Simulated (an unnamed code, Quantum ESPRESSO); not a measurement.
# Strain gauge factor of the direct gap of a hypothetical 1T-SiO₂ monolayer, with an extrapolation to −3 %

## Problem

In a 1T-SiO₂ monolayer each silicon atom would sit between two oxygen layers with six oxygen neighbours. This monolayer is hypothetical: it was built on a known structure type and relaxed, and it isn't known to exist free-standing. Anyone considering such a sheet on a substrate of different lattice constant would want to know how far the mismatch shifts its direct gap, and whether a few computed strains suffice to predict another.

The least direct gap on the k mesh has been computed at four equally spaced biaxial strains, from −1.5 % to 3 %. The in-plane lattice was scaled and the atomic heights were held. A fifth run, at −3 %, is withheld. The table gives its strain and the two end rows of the series; all four rows appear in the solution.

| quantity | symbol | value | unit | origin |
| --- | --- | --- | --- | --- |
| strain of the withheld run | ε^* | −3 | % | setting of the series |
| gap at −1.5 % (first fitted row) | E_a | 7.739 | eV | computed [1] |
| gap at 3 % (last fitted row) | E_b | 6.142 | eV | computed [1] |

[1] Computed: Quantum ESPRESSO 7.5, plane-wave DFT, PBE, GBRV ultrasoft pseudopotentials.

1. Find the gauge factor of the gap from a least-squares line.
2. Extend the line to the withheld strain and estimate the error of doing so.
3. Repeat the prediction with a power law in the lattice constant.
4. Repeat it with a parabola.
5. Determine which band edge carries most of the strain dependence, and judge the three laws against the withheld run.

## Deformation potentials and the straight line

Let the upper and lower states of the direct gap have energies E_c and E_v. To first order in the strain ε, each moves in proportion to it:

E_c(ε) = E_c(0) + D_c ε

E_v(ε) = E_v(0) + D_v ε

Subtraction gives the law to be fitted, with D = D_c − D_v:

E_g(ε) = E₀ + Dε

The approximation is the neglect of ε² and higher terms. Least squares minimises

Q = Σ(E_i − E₀ − Dε_i)²

Setting ∂Q/∂E₀ = 0 makes the residuals sum to zero, so the line passes through the means:

E₀ = Ē − Dε̄

With u = ε − ε̄ and w = E_g − Ē, the condition ∂Q/∂D = 0 becomes Σu(w − Du) = 0, hence

D = Σuw / Σu² = S_xy / S_xx

Fitted rows; u = ε less its mean, w = E_g less its mean; the sums of the last two columns are S_xx and S_xy (computed: Quantum ESPRESSO 7.5, plane-wave DFT, PBE, GBRV ultrasoft pseudopotentials):

| row | ε (%) | E_g (eV) | u | w | u² | u·w |
| --- | --- | --- | --- | --- | --- | --- |
| 1 | −1.5 | 7.739 | −2.25 | 0.8025 | 5.062 | −1.8056 |
| 2 | 0.0 | 7.201 | −0.75 | 0.2645 | 0.562 | −0.1984 |
| 3 | 1.5 | 6.664 | 0.75 | −0.2725 | 0.562 | −0.2044 |
| 4 | 3.0 | 6.142 | 2.25 | −0.7945 | 5.062 | −1.7876 |
| sum | 3.0 | 27.746 |  |  | 11.248 | −3.9960 |
| mean | 0.75 | 6.9365 |  |  |  |  |

The slope is

D = (−3.9960 eV·%) / (11.248 %²) = −0.355 eV per %

Multiplying by 1000 meV per eV gives the gauge factor, **−355 meV per % of strain**. Per unit strain, the factor is 100 instead:

D₁ = 100 × (−0.355) = −35.5 eV

The gap at zero strain on the line is

E₀ = 6.9365 − (−0.355) × 0.75 = 7.2027 eV

## Extending the line

The residuals show how well the line describes the rows from which it was made.

Residuals of the line, E_g less (intercept + slope × ε) (arithmetic):

| ε | E_g | line | residual |
| --- | --- | --- | --- |
| −1.5 | 7.739 | 7.7352 | 0.0038 |
| 0.0 | 7.201 | 7.2027 | −0.0017 |
| 1.5 | 6.664 | 6.6702 | −0.0062 |
| 3.0 | 6.142 | 6.1377 | 0.0043 |

Both end rows lie above the line and both middle rows below it, which is the mark of a slight upward curvature. Two parameters were fitted to four rows, so the scatter s is found by squaring the residuals, adding them, dividing by 4 − 2 and taking the root:

s = √(Σr_i² / 2) = 0.0061 eV

At the withheld strain ε* = −3 % the line gives

E*_lin = 7.2027 + (−0.355) × (−3.000) = 8.268 eV

For independent errors of size s, the mean Ē has variance s²/n. The slope has variance s²Σu²/S_xx² = s²/S_xx. These two errors are uncorrelated because Σu = 0. Adding the scatter of the new row itself gives

σ_pred = s √[1 + 1/n + (ε* − ε̄)²/S_xx]

The distance from the centre is −3.000 − 0.75 = −3.750 %, and its square is 14.06 %². Therefore

σ_pred = 0.0061 × √(1 + 1/4 + 14.06/11.248) = 0.0096 eV

The calculations are deterministic, so s measures misfit and numerical noise. The standard error is a yardstick here, not a probability.

## One power of the lattice constant

Hopping integrals, and the bonding–antibonding splittings they produce, fall as powers of the bond length. Suppose that the whole gap is one such splitting, and that the lattice constant can stand in for the bond length. With ε now a fraction,

E_g = E₀(1 + ε)^(−p)

Taking logarithms at the first and last fitted rows, a and b, and subtracting removes E₀:

p = −ln(E_b/E_a) / ln[(1 + ε_b)/(1 + ε_a)]

p = −ln(6.142/7.739) / ln[(1 + 0.03)/(1 − 0.015)] = 5.17

The same law, carried from row a to the withheld strain, gives

E*_pow = 7.739 × [(1 − 0.03)/(1 − 0.015)]^(−5.17) = 8.378 eV

Differentiating the law twice at ε = 0 gives the expansion

E_g ≈ E₀[1 − pε + p(p + 1)ε²/2]

The slope therefore fixes the curvature.

## A free curvature

A parabola E_g = A + Bε + Cε² releases that tie. For rows a step h apart,

E_g(ε + h) − 2E_g(ε) + E_g(ε − h) = 2Ch²

which is the same everywhere. Four rows supply two second differences. In their mean the middle step cancels, leaving half the difference between the outer steps:

δ̄² = [(7.739 − 7.201) − (6.664 − 6.142)] / 2 = 0.0080 eV

Going towards compression, the next gap is the one at −1.5 %, plus the step that led to it from zero strain, plus this constant:

E*_par = 7.739 + (7.739 − 7.201) + 0.0080 = 8.285 eV

## The edge that moves

The band edges, measured from the vacuum level, divide the strain dependence of the fundamental gap between them.

Band edges from the vacuum level in the fitted rows, and both gaps (computed: Quantum ESPRESSO 7.5, plane-wave DFT, PBE, GBRV ultrasoft pseudopotentials):

| ε (%) | valence top (eV) | conduction bottom (eV) | fundamental gap (eV) | least direct gap (eV) |
| --- | --- | --- | --- | --- |
| −1.5 | −9.035 | −1.901 | 7.134 | 7.739 |
| 0 | −8.973 | −2.346 | 6.627 | 7.201 |
| 1.5 | −8.912 | −2.795 | 6.117 | 6.664 |
| 3 | −8.848 | −3.233 | 5.615 | 6.142 |

From −1.5 % to 3 % the conduction bottom falls by about 1.3 eV while the valence top rises by only about 0.19 eV. The conduction edge thus carries nearly nine tenths of the closing. The fundamental gap is indirect throughout these rows, so this division is not exactly that of D, but the two gaps close by similar amounts: about 1.5 eV for the fundamental and about 1.6 eV for the direct one.

## The three laws against the withheld run

| quantity | this estimate | held against | unit | estimate less reference |
| --- | --- | --- | --- | --- |
| least direct gap on the mesh at −3 %, parabola | 8.285 | 8.255 (a) | eV | +0.030 |
| least direct gap on the mesh at −3 %, straight line | 8.268 | 8.255 (a) | eV | +0.013 |
| least direct gap on the mesh there, power law | 8.378 | 8.255 (a) | eV | +0.12 |
| gauge factor, against the same four strains at another level | −355 | −366 (b) | meV per % | +11 (+3.0 %) |

(a) Full calculation of the withheld strain, by Quantum ESPRESSO 7.5, plane-wave DFT, PBE, GBRV ultrasoft pseudopotentials.

(b) Full calculation: Quantum ESPRESSO 7.5, plane-wave DFT, LDA, GBRV ultrasoft pseudopotentials.

The references are themselves density-functional calculations. The three gap predictions are tested against the same PBE level that gave the fitted rows; the gauge factor is set beside an LDA series. The two slopes differ by 3.0 %, which is more than the fit's own uncertainty of roughly 2 meV per %, so the difference belongs to the functionals and their pseudopotentials.

All three laws place the gap at −3 % too high. The line misses by between one and two standard errors, and the reason can be read from successive steps towards compression. In the fitted rows the first step is the smallest and the next two are nearly equal, at about 0.54 eV. The step into the withheld row is smaller again, about 0.52 eV. The upward curvature belongs to the stretched sheet; it fades near zero strain and reverses under compression. The line does best because the curvature is small and changes sign, not because the gap is strictly linear.

The parabola carries the wrong bend onward. Of its 0.030 eV miss, about 0.022 eV comes from repeating the step between zero strain and −1.5 % and 0.008 eV from the added curvature.

The power law fails more deeply. With E₀ near 7 eV and p near 5, its second difference E₀p(p + 1)h² is roughly 0.05 eV, about six times the mean found in the rows. Its exponent is also suspect. Hoppings between s and p states fall roughly as the inverse square of the bond length. With the heights held, a bond stretches by a smaller fraction than the lattice constant, so the exponent in bond length would be even larger than 5.17. This argues against reading the gap of this monolayer as a single bonding–antibonding splitting. Electrostatic energies and band widths also enter, and they need not follow the same power.

For this clamped sheet, then, the line is a sound guide to shifts over a few per cent of strain. It would fail where another pair of states became the least direct gap. A real sheet would also change its thickness under strain, which alters the gauge factor, so −355 meV per % is not the value an experiment would see. The gap itself is less trustworthy than its shifts, since a semilocal functional makes it too small.

Measured cost of this study's runs, whether or not they are used above (SiO2), on shared hosts:

| program | run | level | atoms | k-mesh | cutoff | hardware | wall time |
| --- | --- | --- | --- | --- | --- | --- | --- |
| unnamed code | cell relaxation | PBE | 3 | 12×12×1 | 420 eV | 2 threads of Arm Neoverse V1 | 16 s |
